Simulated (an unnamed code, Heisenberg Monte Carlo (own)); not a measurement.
# 1 ML Co on Ir(111), fcc site, 2 substrate layers, relaxed: checking a spin model with pencil and paper

The couplings of 1 ML Co on Ir(111), fcc site, 2 substrate layers, relaxed come from one DFT run. What ordering temperature do they give in mean field, and can the program's values be reproduced by hand?

Program: the unnamed code. Level of theory: PBEsol; plane-wave spin-polarised DFT, collinear, PAW, exchange couplings from one run's states; PAW set soft_1. Results are calculated unless marked as measured.

In doubt: couplings from runs with rigid moments are approximate, which bears on exchange couplings and what follows from them.

### Step 1. The structure

The cell holds 3 atoms: 2 Ir and 1 Co. Its edges and angles: a = 2.709 Å, b = 2.709 Å, c = 18.295 Å, α = 90.0°, β = 90.0°, γ = 120.0°. Relaxed from a cell built as: pseudomorphic film on a typed substrate lattice, hard-sphere layer spacings, unrelaxed, 14 A of vacuum. Vacuum lies along c.

### Step 2. The couplings

The input, input.yaml:

```yaml
crystal:
  lattice:
    - [2.70906759, 0.0, 0.0]
    - [-1.3545338, 2.34612135, 0.0]
    - [0.0, 0.0, 18.29455]
  atoms:
    - { symbol: Ir, position: [0.0, 0.0, 0.38569639] }
    - { symbol: Ir, position: [0.66666667, 0.33333333, 0.50512559] }
    - { symbol: Co, position: [0.33333333, 0.66666667, 0.61271302], spin: 1.8 }
magnetization:
  spin_polarized: true
kpoints:
  mp_grid: { grid: [16, 16, 1] }
  band_path:
    path:
      - [0.0, 0.0, 0.0]
      - [0.5, -1.3e-09, 0.0]
      - [0.3333333334, 0.333333332, 0.0]
      - [0.0, 0.0, 0.0]
    npoints: 11
hamiltonian:
  xc: pbesol
  pseudopotentials: { kind: paw, paw: { folder: soft_1 }, xc_functional: pbe }
scf:
  occupations: { method: fermi_dirac, width: 0.1 }
  lower_state_search: "off"
output:
  write_bands: true
  eigenstates:
    nscf_kmesh: { grid: [24, 24, 1] }
    top_band: c39
    exchange_couplings: { magnetic: [{ species: Co }] }
checkpoint:
  read: ground.run
```

Launch:

```
$ dft run input.yaml --threads 4 --pin off --max-ram 8192MiB --backend cpu --events-out ev --progress --plain --runs-dir out
```

Numbers of over 12 decimals in the logs are rounded to 6 here.

Log:

```text
[...]
k-point 0 ↑: bands = [... 22 lower, 2.0802, 2.9782, 2.9782, 3.5001, 3.8431, 3.8431, 5.0725, 5.1596, ... 2 higher]
  k-point 1 ↑: bands = [... 22 lower, 2.1359, 2.8041, 2.9615, 3.3306, 3.8240, 3.9884, 4.5302, 5.1678, ... 2 higher]
  k-point 2 ↑: bands = [... 22 lower, 2.3324, 2.4964, 2.9416, 3.0502, 3.7385, 3.7870, 4.9547, 5.1836, ... 2 higher]
  k-point 29 ↓: bands = [... 22 lower, 3.6674, 4.2003, 4.9937, 5.1484, 5.4520, 9.0489, 10.1241, 10.9585, ... 2 higher]
[key lines of the parts left out:]
SCF converged after 3 iterations
Magnetization: 1.7811 μB (26.3906 up, 24.6094 down)
Free energy (F): -28691.607689 eV
Fermi energy:    4.576653 eV
```

The job ended after 4.2 min (4 threads of Arm Neoverse V1, shared host; peak memory 2 GiB).

This run about the ferromagnetic state, at constrained moments, gave the couplings below. The convention is E = −Σ J_ij e_i·e_j over ordered pairs of unit vectors, so every pair counts twice and J > 0 favours parallel moments. The Co atoms that carry the moments see the same couplings, so one of them stands for all; s is +1 for neighbours whose moment is parallel in this state and −1 for opposed ones.

| distance (Å) | neighbours z | s | J (meV) |
| --- | --- | --- | --- |
| 2.71 | 6 | +1 | 15.7 |
| 4.69 | 6 | +1 | 1.56 |

Shells beyond 4.69 Å are left out: from this cut on the running sum stays, over the next shells, within 2.5 % of the sum out to 7.2 Å, so closeness to the program's value is partly built in; the exercise shows the formula.

### Step 3. The molecular field

Replace the neighbours of one spin by their thermal mean, ⟨e_j⟩ = s_j m ẑ. Since each pair enters the energy twice, the spin feels E = −h e_z with h = 2 J₀ m and J₀ = Σ z s J. A classical unit vector in this field has m = L(h/k_BT), and the Langevin function starts as L(x) ≈ x/3. A solution with m ≠ 0 first appears where 2 J₀/(3 k_BT) = 1.

| distance (Å) | z × s × J | term (meV) | running J₀ (meV) | 2 J₀/3k_B (K) |
| --- | --- | --- | --- | --- |
| 2.71 | 6 × (+1) × (15.7) | 94.2 | 94.2 | 729 |
| 4.69 | 6 × (+1) × (1.56) | 9.36 | 104 | 801 |

With k_B = 0.08617 meV/K: T = 2 × 103.6 / (3 × 0.08617) = 801 K. The program, summing all shells, gives 815 K.

### Step 4. Spin waves

A small precession e_i ∝ exp(iq·R_i) about the ferromagnet obeys ħω(q) = (2g/μ)[J(0) − J(q)], without damping, with g = 2, μ = 1.767 the moment in Bohr magnetons that a rotation carries, and J(q) = Σ J cos(q·R). At the point K, q = (0.333, 0.333, 0.000) in fractions of the reciprocal vectors:

| distance (Å) | z | Σ cos(q·R) | (z − Σ cos) × J (meV) |
| --- | --- | --- | --- |
| 2.71 | 6 | -3.00 | 141 |
| 4.69 | 6 | 6.00 | 1.2e-6 |

The sum is 141 meV, so ħω = 4 × 141.3 / 1.767 = 320 meV. The program's branch has 326 meV there.

### Step 5. Energies of other orders

The energy of a collinear order is −Σ z s J a spin, with the signs s of that order. Summed by program over every pair out to 7.2 Å, against the free energies of self-consistent runs at a smearing of 0.1 eV (meV a magnetic atom, above «ferro +»; q in fractions of the reciprocal vectors of the smallest cell):

| typed order | from the couplings | self-consistent | largest moment (μB) |
| --- | --- | --- | --- |
| antiferro q=(0,1/2,0) +− | 139 | 134 | 1.49 |

### Step 6. What came out

```json
{"J₀ from the table": "104 meV", "mean-field temperature by hand": "801 K", "mean-field temperature of the program": "815 K", "magnon at K, by hand and by the program": "320 and 326 meV"}
```

The table gives J₀ = 104 meV and a mean-field temperature of 801 K, 1.7 % from the program's value. Summed by distance, the neighbours at 2.71 Å support the order most, with 94.2 meV. The couplings miss the energies of the other orders by up to 4 %; leaving out the last 1 Å of pairs moves the sums by up to 0.907 meV.

What this leaves open: Isotropic couplings in fewer than three dimensions give no order above 0 K, so the mean-field number is a scale of the couplings and no transition. Couplings at another state differ pair by pair by 20 % of their summed size (both at constrained moments), so a Heisenberg model is only rough here. In sibling runs with other settings (the kind of rotation; 1 of 1 at rigid moments) this order has 764 K in mean field. This exercise is set only for crystals whose listed pairs give the program's mean-field value within 4 %, so that agreement is no test of the method. Temperatures are for classical spins of fixed length. The program's own search for lower states was off in the run that this rests on.

[Logs and program files are shortened in this print: banners, set-up blocks, solver, clock and traceback lines can be left out without a mark of their own.]

[Logs are printed without paths, hosts, clocks, repeated set-up lines and the standing remarks that a program may print on its own settings, such as how far it seeks lower states.]

[Hosts, paths, dates, database ids (printed as entryN), source tags and the programs' standing remarks are cut or masked in the printed files.]

[Where a cell is said to come from a database of computed structures, the database is the Materials Project.]
